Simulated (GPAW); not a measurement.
# Calculated records

```cif
data_na
_symmetry_space_group_name_H-M 'P 1'
_symmetry_Int_Tables_number 1
_cell_length_a 4.2300
_cell_length_b 4.2300
_cell_length_c 30.8050
_cell_angle_alpha 90.000
_cell_angle_beta 90.000
_cell_angle_gamma 90.000
_cell_volume 551.19
loop_
_atom_site_label
_atom_site_type_symbol
_atom_site_fract_x
_atom_site_fract_y
_atom_site_fract_z
_atom_site_occupancy
Na1 Na 0.50000 0.50000 0.25970 1
Na2 Na 0.00000 0.00000 0.32836 1
Na3 Na 0.50000 0.50000 0.39701 1
Na4 Na 0.00000 0.00000 0.46567 1
Na5 Na 0.50000 0.50000 0.53433 1
Na6 Na 0.00000 0.00000 0.60299 1
Na7 Na 0.50000 0.50000 0.67164 1
Na8 Na 0.00000 0.00000 0.74030 1
_calc_subject 'Screening of a field by a 8-layer slab of Na(100)'
_calc_method 'GPAW, PAW setups; slab in vacuum (and 2 further levels or steps)'
_calc_program 'GPAW 26.7.0'
_calc_settings_of_one_run 'mode pw, cutoff 400 eV, PBE, k mesh (8, 8), fermi-dirac smearing, smearing width 0.1 eV, nbands 160, dipole on, probe 5.8 Å'
_calc_cost '9 runs, 19 min in all on 1 thread of Intel Xeon 6975P-C (Granite Rapids), shared host (the runs of this entry)'
_calc_notes 'The in-plane lattice was kept as typed, which isn’t the functional’s own and leaves some strain; spin-orbit coupling and temperature are left out.'
_calc_work_function_both_faces '2.65 eV'
_calc_dipole_along_the_normal '-2.8e-4 e Å, near the numerical noise'
_calc_induced_dipole_per_field '1.89 e Å per V/Å'
_calc_out_of_plane_polarisability_per_area_alpha_eps_0_a '19.1 Å'
```

[Logs are printed without paths, hosts, clocks, repeated set-up lines and the standing remarks that a program may print on its own settings, such as how far it seeks lower states.]

[Hosts, paths, dates, database ids (printed as entryN), source tags and the programs' standing remarks are cut or masked in the printed files.]
